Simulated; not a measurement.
## What other settings do to the phonons of LaBi (model cell, started as zinc blende)

Which inputs matter for the phonons of LaBi (model cell, started as zinc blende), and which break the run?

Calculated with an electronic-structure code; DFT PBEsol, scalar-relativistic, plane waves, PAW.

The structure was built from a prototype and need not be the compound's stable phase.

### Step 1. The structure

It takes space group F-43m (No. 216, cubic). Conventional cell: a = 7.296 Å, b = 7.296 Å, c = 7.296 Å, α = 90.00°, β = 90.00°, γ = 90.00°. Nearest to La lie 4 Bi at 3.16 Å. Nearest to Bi lie 4 La at 3.16 Å. Farther neighbours are not listed.

### Step 2. Zone-centre response

The cell comes from relaxations at this level that are not shown. The zone centre comes first: it holds the modes that light can see, as far as symmetry allows. The response to a homogeneous field gives the Born charges and the dielectric tensor, and its change with displacement the Raman tensors.

input.yaml

```yaml
crystal:
  lattice:
    - [0.0, 3.6482230817, 3.6482230817]
    - [3.6482230817, 0.0, 3.6482230817]
    - [3.6482230817, 3.6482230817, 0.0]
  atoms:
    - { symbol: La, position: [0.0, 0.0, 0.0] }
    - { symbol: Bi, position: [0.25, 0.25, 0.25] }
kpoints:
  mp_grid: { grid: [8, 8, 8] }
hamiltonian:
  xc: pbesol
scf:
  occupations: { method: fixed }
output:
  eigenvalues: true
phonons:
  method: dfpt
  dielectric: true
  rigid_motions: translations
  raman: true
```

On the command line:

```sh
$ dft run input.yaml --threads 4 --pin off --max-ram 7168MiB --backend cpu --events-out ev --progress --plain --runs-dir out
```

Numbers of over 12 decimals in the logs are rounded to 6 here.

What it wrote:

```text
Engine: dft, aarch64-unknown-linux-gnu
Pseudopotentials: kind: paw
Pseudopotential: La, paw, valence charge 11, recommended cutoff 420 eV (normal), La.paw
Pseudopotential: Bi, paw, valence charge 15, recommended cutoff 420 eV (normal), Bi.paw
Functional definition: PBEsol
  exchange = pbesol_x
  correlation = pbesol_c
Crystal: 2 atoms, lattice volume = 97.112 Å³
Basis set: ecut = 420 eV, 1917 PW (Γ), exchange–correlation on 72×72×72 points (8 copies of the dense FFT grid, shifted against one another)
Bands: 17, of which v1, the nominal top of the filled ones, is band 13 counted from 1 (12 counted from 0)
Symmetry: 24 space group operations
k-points: 95 of 512 (irreducible under 4 space group operations, time reversal used)
Non-local potential: La, projectors of the file, l = 0: 3, l = 1: 2, l = 2: 2, l = 3: 3
Non-local potential: Bi, projectors of the file, l = 0: 2, l = 1: 2, l = 2: 2, l = 3: 2
PAW form: soft (Blöchl's): semilocal exchange-correlation on the pseudo side does not see the compensation charge
PAW frozen core: La, regenerated for the run's functional, and the local potential with it (the file was generated under x = pbe(κ = 0.804, μ = 0.219515), c = pbe(β = 0.066725))
PAW frozen core: Bi, regenerated for the run's functional, and the local potential with it (the file was generated under x = pbe(κ = 0.804, μ = 0.219515), c = pbe(β = 0.066725))
PAW one-centre angular grid: La, 590 points (default); XC on 64 Gauss nodes
PAW one-centre angular grid: Bi, 590 points (default); XC on 64 Gauss nodes
Initial density: superposition of atomic densities (neutral atoms: chi_scale 0, normalization atom), corrected by the library's trained network
Initial wavefunctions: pseudopotential atomic-orbital guess
Functional: x = pbesol(κ = 0.804, μ = 0.123457), c = pbesol(β = 0.046)
SCF iter   1: F=—  HF=-18404.145715 eV  |F-HF|=—  |Δ(HF+E_count)|=         —  Δρ=2.72e-3  dr2=1.26e-2  ethr=1.77e-3  ⟨swp⟩=3.2  Hψ=6896  notcnv=0  defer=4
preconditioner: auto → none  [insulator: Δε(μ)=1.109 eV  Ē_g=4.789 eV  n_scr=14 (ndim 8)  ℏωp=10.7 eV  f_vac=0.055  ε∞_Penn≈6.0]
SCF iter   2: F=—  HF=-18404.143264 eV  |F-HF|=—  |Δ(HF+E_count)|=   2.45e-3  Δρ=1.08e-3  dr2=8.98e-4  ethr=4.86e-5  ⟨swp⟩=2.8  Hψ=3902  notcnv=0  defer=128
SCF iter   3: F=—  HF=-18404.143647 eV  |F-HF|=—  |Δ(HF+E_count)|=   3.83e-4  Δρ=5.01e-4  dr2=2.37e-4  ethr=3.45e-6  ⟨swp⟩=2.8  Hψ=3097  notcnv=0  defer=183
SCF iter   4: F=—  HF=-18404.143746 eV  |F-HF|=—  |Δ(HF+E_count)|=   9.86e-5  Δρ=1.84e-4  dr2=6.14e-5  ethr=9.13e-7  ⟨swp⟩=3.8  Hψ=3295  notcnv=0  defer=178
SCF iter   5: F=—  HF=-18404.143738 eV  |F-HF|=—  |Δ(HF+E_count)|=   7.24e-6  Δρ=3.25e-5  dr2=1.04e-6  ethr=2.36e-7  ⟨swp⟩=2.6  Hψ=2818  notcnv=0  defer=182
SCF iter   6: F=—  HF=-18404.143739 eV  |F-HF|=—  |Δ(HF+E_count)|=   8.95e-7  Δρ=7.34e-6  dr2=3.10e-8  ethr=4.00e-9  ⟨swp⟩=2.2  Hψ=2738  notcnv=0
SCF iter   7: F=—  HF=-18404.143739 eV  |F-HF|=—  |Δ(HF+E_count)|=   2.78e-8  Δρ=1.01e-6  dr2=4.18e-10  ethr=1.19e-10  ⟨swp⟩=2.4  Hψ=2835  notcnv=0
SCF iter   8: F=-18404.143739 eV  HF=-18404.143739 eV  |F-HF|=3.64e-12  |Δ(HF+E_count)|=  4.40e-10  Δρ=9.37e-8  dr2=9.32e-12  ethr=1.00e-12  ⟨swp⟩=10.3  Hψ=11306  notcnv=0
SCF 1 converged in 8 iterations: F = -18404.143739 eV  dr2 = 9.32e-12
  greatest PAW one-centre occupation: 0.985 electrons in one spin orbital (limit 2), on the Bi atom at site 1 (counted from 0), in its partial waves of l = 2
DFPT response loops at Γ: preconditioner auto → none (the input reference at scf.mixing.eps_inf says where Resta's filter doesn't serve); β = 0.50; Broyden in place of MSR1
── the response to a field inside a basis, on 8×8×8 k-points: an SCF that follows is theirs, and a resumed run solves both again ──
Bands: 14, of which v1, the nominal top of the filled ones, is band 13 counted from 1 (12 counted from 0)
k-points: 60
Initial density: handed on by an earlier stage of this run
Initial wavefunctions: pseudopotential atomic-orbital guess (no wavefunctions were taken with the density)
Eigensolver: Dense (60 Hₖ)
SCF iter   1: F=—  HF=-18404.141283 eV  |F-HF|=—  |Δ(HF+E_count)|=         —  Δρ=3.61e-5  dr2=2.77e-7  ethr=1.00e-1
preconditioner: auto → none  [insulator: Δε(μ)=1.189 eV  Ē_g=4.458 eV  n_scr=14 (ndim 8)  ℏωp=10.7 eV  f_vac=0.046  ε∞_Penn≈6.7]
SCF iter   2: F=—  HF=-18404.141284 eV  |F-HF|=—  |Δ(HF+E_count)|=   1.09e-6  Δρ=1.78e-5  dr2=6.77e-8  ethr=1.06e-9
SCF iter   3: F=—  HF=-18404.141285 eV  |F-HF|=—  |Δ(HF+E_count)|=   3.86e-7  Δρ=5.10e-6  dr2=4.79e-8  ethr=2.60e-10
SCF iter   4: F=-18404.141285 eV  HF=-18404.141285 eV  |F-HF|=1.09e-10  |Δ(HF+E_count)|=   5.20e-9  Δρ=4.27e-7  dr2=6.81e-11  ethr=1.84e-10
SCF 1 converged in 4 iterations: F = -18404.141285 eV  dr2 = 6.81e-11
  greatest PAW one-centre occupation: 0.986 electrons in one spin orbital (limit 2), on the Bi atom at site 1 (counted from 0), in its partial waves of l = 2
DFPT response loops at Γ: mixed as the last ones told, above
DFPT response loops at Γ: mixed as the last ones told, above
SCF converged after 8 iterations
Free energy (F): -18404.143739 eV
Harris-Foulkes:  -18404.143739 eV  (|F-HF|=3.64e-12)
Internal energy: -18404.143739 eV  (E = F + TS)
E sigma→0 (E₀):  -18404.143739 eV
Fermi energy:    5.998563 eV
--- Per-component energies (eV) ---
  E_band       = -240.279009
  E_kinetic    = 495.383896
  E_local      = -2457.862726  (includes V_loc(G=0)·N_el)
  E_nonlocal   = 656.608837
  E_hartree    = 853.840708
  E_xc         = -286.652048
  E_vxc        = -289.019617  (∫ρ·V_xc dr)
  E_paw        = -15839.231992  (= ΣΔE_a)
  E_vpaw       = -353.070451  (= ΣTr[D̂ρ^β])
  E_aug_tail   = -0.000471  (compensation charges beyond the density's cutoff)
  E_ewald      = -1826.489205
  E_core_change = 0.259262  (= ΣΔE_core)
  E_smearing   = -0.000000  (= −TS)
  E_closure    = 0.000000  (closes the sum)
  Σ components = -18404.143739   (vs F -18404.143739, Δ=0.00e0)
--- Band table (eV; the first three rows and the last of 95) ---
  k-point 0: bands = [... 9 lower, -3.5093, 5.0337, 5.0337, 5.0337, 7.2049, 8.0111, 8.0111, 8.0111]
  k-point 1: bands = [... 9 lower, -3.4520, 4.8557, 5.0869, 5.0869, 7.4749, 7.9961, 7.9961, 8.0049]
  k-point 2: bands = [... 9 lower, -3.3163, 4.6371, 5.2078, 5.2078, 7.7632, 7.9571, 7.9571, 7.9957]
  k-point 94: bands = [... 9 lower, -3.0016, 4.8835, 4.9712, 5.9986, 7.1519, 7.9553, 7.9687, 8.0136]
--- Phonons (Γ-DFPT): 2 representative perturbations + reference, on 95 of 512 k-points (Σ response iterations 6) ---
  k mesh reduced under 4 symmetry operations, with k and −k counted as one. Each operation leaves every solved perturbation unchanged. A smaller set is not considered because the run solves the response to a homogeneous field
  ASR residual: 1.577e-4 → 0.000e0 eV/Å²; symmetrization residual: 2.384e-5 eV/Å²
  ASR residual per site (eV/Å²): 1.58e-4 2.40e-5
  Γ frequencies (cm⁻¹): 0.00 0.00 0.00 117.29 117.29 117.29
  ε∞ (high-frequency dielectric tensor):
        9.162048     0.000000    -0.000000
        0.000000     9.162048    -0.000000
       -0.000000    -0.000000     9.162048
  ε⁰ (static dielectric tensor: ions relaxed, cell fixed):
       12.915860     0.000000    -0.000000
        0.000000    12.915860    -0.000000
       -0.000000    -0.000000    12.915860
  ε⁰ − ε∞ (ionic part):
        3.753812    -0.000000    -0.000000
       -0.000000     3.753812    -0.000000
       -0.000000    -0.000000     3.753812
  softest optical mode at Γ: 117.29 cm⁻¹; the repairs (sum rule, projections) moved no ω² at Γ by more than (0.77 cm⁻¹)²
  Born effective charges Z* (e; rows j = field, columns β = displacement):
    site 0:
         2.91629    0.00000   -0.00000
        -0.00000    2.91629    0.00000
        -0.00000    0.00000    2.91629
    site 1:
        -2.91629   -0.00000    0.00000
         0.00000   -2.91629   -0.00000
         0.00000   -0.00000   -2.91629
  Z* charge neutrality: 1.554e-4 e pre-enforcement
  solved inside a basis spanned on kpoints, on 8×8×8 k-points transformed towards the longest dipole: ε∞ is read to err by 2.6e-2, Z* by 1.6e-2 e (field_mesh: kpoints solves on kpoints); Z* is corrected for what the basis lacks
  Raman tensors (in the event stream and the table raman_tensors.tsv): an entry may err by 8.5e-2 Å², one of the second-order susceptibility by 1.7e0 pm/V (basis, points and sum rule); their sum over the sites missed zero by 2.034e-5 Å² ahead of its enforcement
  optical modes at Γ without the LO–TO term, one row a degenerate level:
      ω (cm⁻¹)  modes    IR ((D/Å)²/amu)  static Raman (Å⁴/amu)  depolarisation
        117.29      3             7.0544               140.2921           0.750
  optical modes at Γ + LO–TO along q̂ = [1.0000, 0.0000, 0.0000]:
      ω (cm⁻¹)  modes    IR ((D/Å)²/amu)  static Raman (Å⁴/amu)  depolarisation
        117.29      2             4.7029                93.5280           0.750
        139.26      1             2.3515                34.2369           0.750
  optical modes at Γ + LO–TO along q̂ = [0.0000, 1.0000, 0.0000]:
      ω (cm⁻¹)  modes    IR ((D/Å)²/amu)  static Raman (Å⁴/amu)  depolarisation
        117.29      2             4.7029                93.5280           0.750
        139.26      1             2.3515                34.2369           0.750
  optical modes at Γ + LO–TO along q̂ = [0.0000, 0.0000, 1.0000]:
      ω (cm⁻¹)  modes    IR ((D/Å)²/amu)  static Raman (Å⁴/amu)  depolarisation
        117.29      2             4.7029                93.5280           0.750
        139.26      1             2.3515                34.2369           0.750
```

Elapsed: 1.8 min, on 4 threads of Arm Neoverse V2, shared host; peak memory 1.3 GiB.

Numbers from this step:

| Property | Result |
| --- | --- |
| gap on the k-mesh | 1.153 eV |
| volume per atom | 48.56 Å³ |
| sum-rule residual before enforcement | 1.58e-4 eV/Å² |
| miss of the charge sum rule | 1.55e-4 e |
| estimated error of the dielectric tensor | 0.02569 |
| estimated error of the Born charges | 0.01583 e |
| point group | -43m |
| highest optical mode at the zone centre (no LO-TO term) | 117.3 cm⁻¹ |
| lowest optical zone-centre mode | 117.3 cm⁻¹ |
| mean high-frequency dielectric constant | 9.162 |
| largest Born charge (third of the trace) | 2.916 e |
| mean static dielectric constant | 12.92 |
| top of the zone-centre spectrum with the field | 139.3 cm⁻¹ |

Without the LO-TO term. Patterns of degenerate modes are one choice out of their space. The modes at Γ (shares of kinetic energy by element, %):

```
mode  frequency (cm⁻¹)  symmetry  La %  Bi %
   1               0.0  acoustic    40    60
   2               0.0  acoustic    40    60
   3               0.0  acoustic    40    60
   4             117.3        T2    60    40
   5             117.3        T2    60    40
   6             117.3        T2    60    40
```

Displacements in mode 5 (117.3 cm⁻¹), the largest set to 1:
```
La1  0.00  1.00  0.14
Bi2  0.00 -0.66 -0.09
```

Before it was imposed, the acoustic sum rule was missed by 1.6e-4 eV/Å² and the charge sum rule by 1.6e-4 e. Small misses are needed for a sound result but don't prove that mesh and cutoff are converged. The lowest optical mode is real, 117 cm⁻¹.

### Step 3. Response at finite wavevector

Stability and thermal properties need the whole zone. Linear response on a 4×4×4 q mesh gives force constants as far as a supercell of that size would, and the tensors from the zone-centre run are typed in so that the long-range dipole term is interpolated apart.

input.yaml, the sections that differ from step 2:

```yaml
phonons:
  method: dfpt
  qmesh: [4, 4, 4]
  temperatures: { t_max: 1000, t_step: 50 }
  qpath:
    path:
      - [[0.0, 0.0, 0.0], [-0.5, -0.5, 0.0], [-0.375, -0.375, 0.25]]
      - [[-0.375, 0.0, 0.375], [0.0, 0.0, 0.0], [0.0, 0.0, 0.5], [-0.5, -0.25, 0.25], [-0.5, -0.5, 0.0]]
    npoints: 10
  non_analytic_term:
    high_frequency_dielectric_tensor: [[9.162, 0.0, 0.0], [0.0, 9.162, 0.0], [0.0, 0.0, 9.162]]
    born_effective_charges:
      - { species: La, tensor: [[2.9163, 0.0, 0.0], [0.0, 2.9163, 0.0], [0.0, 0.0, 2.9163]] }
      - { species: Bi, tensor: [[-2.9163, 0.0, 0.0], [0.0, -2.9163, 0.0], [0.0, 0.0, -2.9163]] }
    source: "zone-centre run at this cell"
# crystal, kpoints, hamiltonian, scf, output: as in step 2
```

What it wrote:

```text
Warning: phonons: the dynamical matrix that this run interpolates holds no multipole term above the dipole-dipole one, and a site of this crystal is no centre of inversion, so its interpolated transverse optical and acoustic branches and sound speeds can stay off near Gamma, and the density of states and the thermodynamics with them. What a run solves at a wave vector of phonons.qpoints, Gamma apart, where the deck admits one, is free of this, and under fd what a larger phonons.supercell samples
[...]
Crystal: 2 atoms, lattice volume = 97.112 Å³
Basis set: ecut = 420 eV, 1917 PW (Γ), exchange–correlation on 72×72×72 points (8 copies of the dense FFT grid, shifted against one another)
Bands: 17, of which v1, the nominal top of the filled ones, is band 13 counted from 1 (12 counted from 0)
Symmetry: 24 space group operations
k-points: 29 of 512 (time reversal used)
[...]
SCF iter   1: F=—  HF=-18404.145794 eV  |F-HF|=—  |Δ(HF+E_count)|=         —  Δρ=2.71e-3  dr2=1.26e-2  ethr=1.77e-3  ⟨swp⟩=3.2  Hψ=2104  notcnv=0  defer=2
[...]
SCF iter   8: F=-18404.143739 eV  HF=-18404.143739 eV  |F-HF|=3.64e-12  |Δ(HF+E_count)|=  4.91e-10  Δρ=9.98e-8  dr2=9.06e-12  ethr=1.00e-12  ⟨swp⟩=8.2  Hψ=3677  notcnv=0
SCF 1 converged in 8 iterations: F = -18404.143739 eV  dr2 = 9.06e-12
[...]
NSCF: frozen V_eff on 29 k-points
[...]
DFPT response loops at q = (0, 0, 0) (fractional): preconditioner auto → none (the input reference at scf.mixing.eps_inf says where Resta's filter doesn't serve); β = 0.50; Broyden in place of MSR1
[...]
SCF converged after 8 iterations
Free energy (F): -18404.143739 eV
[...]
Internal energy: -18404.143739 eV  (E = F + TS)
E sigma→0 (E₀):  -18404.143739 eV
Fermi energy:    5.998563 eV
[...]
--- Band table (eV; the first three rows and the last of 29) ---
  k-point 0: bands = [... 9 lower, -3.5093, 5.0337, 5.0337, 5.0337, 7.2049, 8.0111, 8.0111, 8.0111]
  k-point 1: bands = [... 9 lower, -3.4520, 4.8557, 5.0869, 5.0869, 7.4749, 7.9961, 7.9961, 8.0049]
  k-point 2: bands = [... 9 lower, -3.3163, 4.6371, 5.2078, 5.2078, 7.7632, 7.9571, 7.9571, 7.9957]
  k-point 28: bands = [... 9 lower, -3.0016, 4.8835, 4.9712, 5.9986, 7.1519, 7.9553, 7.9687, 8.0136]
--- Phonons (Γ-DFPT): 2 representative perturbations + reference (Σ response iterations 6) ---
  ASR residual: 2.007e-4 → 0.000e0 eV/Å²; symmetrization residual: 2.459e-5 eV/Å²
  ASR residual per site (eV/Å²): 2.01e-4 3.48e-5
  Γ frequencies (cm⁻¹): 0.00 0.00 0.00 117.29 117.29 117.29
--- Phonons (arbitrary-q DFPT): 8 irreducible q on the 4×4×4 mesh ---
  q = [0.0000, 0.0000, 0.0000] (star 1, of the zone-centre solve; hermiticity 1.16e-5, symmetrization 1.31e-12): -0.00 0.00 0.00 117.29 117.29 117.29
  q = [0.0000, 0.0000, 0.2500] (star 8, 2 solved perturbations on 288 of 512 k-point pairs; hermiticity 9.03e-6, symmetrization 8.07e-13): 1.97 1.97 45.89 118.71 118.71 133.64
[...]
q = [0.0000, 0.2500, 0.2500] (star 6, 4 solved perturbations in 528 linear systems a pass and spin channel, the states on 164 of 512 k-point pairs; hermiticity 6.74e-6, symmetrization 4.20e-13): 11.40 11.40 51.50 117.73 117.73 131.58
[...]
sum rule: each row above includes the acoustic sum rule's correction from the zone centre's row sums; it moved no ω² by more than (0.63 cm⁻¹)²
  mesh force constants: q→R imaginary residual 2.24e-18; ASR residual 2.007e-4 → 0.000e0 eV/Å²; symmetrization residual 1.776e-15 eV/Å²
  interpolated dispersion: 63 rows × 6 modes
  density of states and harmonic sums: on the 16×16×16 q-mesh, interpolated from the force constants of a 4×4×4 supercell (with the dipole–dipole term of supplied tensors)
  largest difference from the sums on the solved wave vectors: F 5.54e-2 eV, S 5.92e-5 and C_V 4.02e-6 eV/K
  zero-point energy: 0.028724 eV/cell   skipped modes (ω ≤ 0): 27, of them read as no rigid motion or as one in doubt: 24 (9.082e-2 modes/cell left out, lowest -7.87 cm⁻¹)   left out of the sums: 1.53e-2 of the cell's modes: C_V's classical limit lies that fraction below 3 k_B per atom; for a crystal, a wire or a layer, F and S can be off by more, and a phonons.interpolated_qmesh denser along its periods is the remedy for the sampling
```

Elapsed: 3.1 min, on 4 threads; peak memory 2.3 GiB.

This step gave:

- sum-rule residual before enforcement: 2.01e-4 eV/Å²
- lowest frequency on the path: -7.439 cm⁻¹
- highest frequency on the path or at a solved wavevector: 139.3 cm⁻¹
- lowest mode on the q mesh (acoustic modes at Γ apart): 1.97 cm⁻¹

Frequencies (cm⁻¹) solved at each irreducible wavevector; negative means imaginary. Frequencies by wavevector, by row:

```
q in reciprocal lattice units  star  mode 1  mode 2  mode 3  mode 4  mode 5  mode 6
                        0 0 0     1       0       0       0   117.3   117.3   117.3
                     0 0 0.25     8       2       2    45.9   118.7   118.7   133.6
                     0 0 -0.5     4     5.3     5.3    72.4   120.2   120.2   123.2
                  0 0.25 0.25     6    11.4    11.4    51.5   117.7   117.7   131.6
                  0 0.25 -0.5    24    14.9    28.1    75.4   117.2     119   120.2
                 0 0.25 -0.25    12     9.3    28.7    66.3   118.5     120     123
                  0 -0.5 -0.5     3    20.3    20.3      86   114.3   117.9   117.9
              0.25 -0.5 -0.25     6    27.1    30.6    85.2   108.4   119.1   120.1
```

Symmetry leaves 8 wavevectors to solve. The lowest mode among them, the acoustic zeros apart, lies at q = (0, 0, 0.25) and is real, 2.0 cm⁻¹. Between them the interpolated path dips to 7i cm⁻¹.

### Step 4. Test: a path without a q mesh

The change under test: a path without a q mesh. Against the base run the input also has no typed dielectric and Born tensors and a cap on SCF iterations.

input.yaml, the sections that differ from step 3:

```yaml
scf:
  occupations: { method: fixed }
  max_iter: 70
phonons:
  method: dfpt
  qpath: { path: [[0, 0, 0], [0.5, 0, 0]], npoints: 10 }
# crystal, kpoints, hamiltonian, output: as in step 3
```

What it wrote:

```text
Error: invalid value for `phonons.qpath`: set with method: dfpt but no qmesh — the dispersion is interpolated from the force constants that qmesh's solves give; without qmesh the run has at most the zone centre's force constants, and it interpolates nothing from them; set qmesh ([4, 4, 4], say), the mesh of wave vectors that is solved, alongside qpath
```

Run time: 0.02 s. Hardware: 4 threads; peak memory 0.031 GiB.

The input was rejected at the start.

The program's message: “Error: invalid value for `phonons.qpath`: set with method: dfpt but no qmesh — the dispersion is interpolated from the force constants that qmesh's solves give; without qmesh the run has at most the z …”

The fault put into the input: a path without a q mesh.

(Continued in part 2 of 2.)

[Logs are printed without paths, hosts, clocks, repeated set-up lines and the standing remarks that a program may print on its own settings, such as how far it seeks lower states.]

[Hosts, paths, dates, database ids (printed as entryN), source tags and the programs' standing remarks are cut or masked in the printed files.]
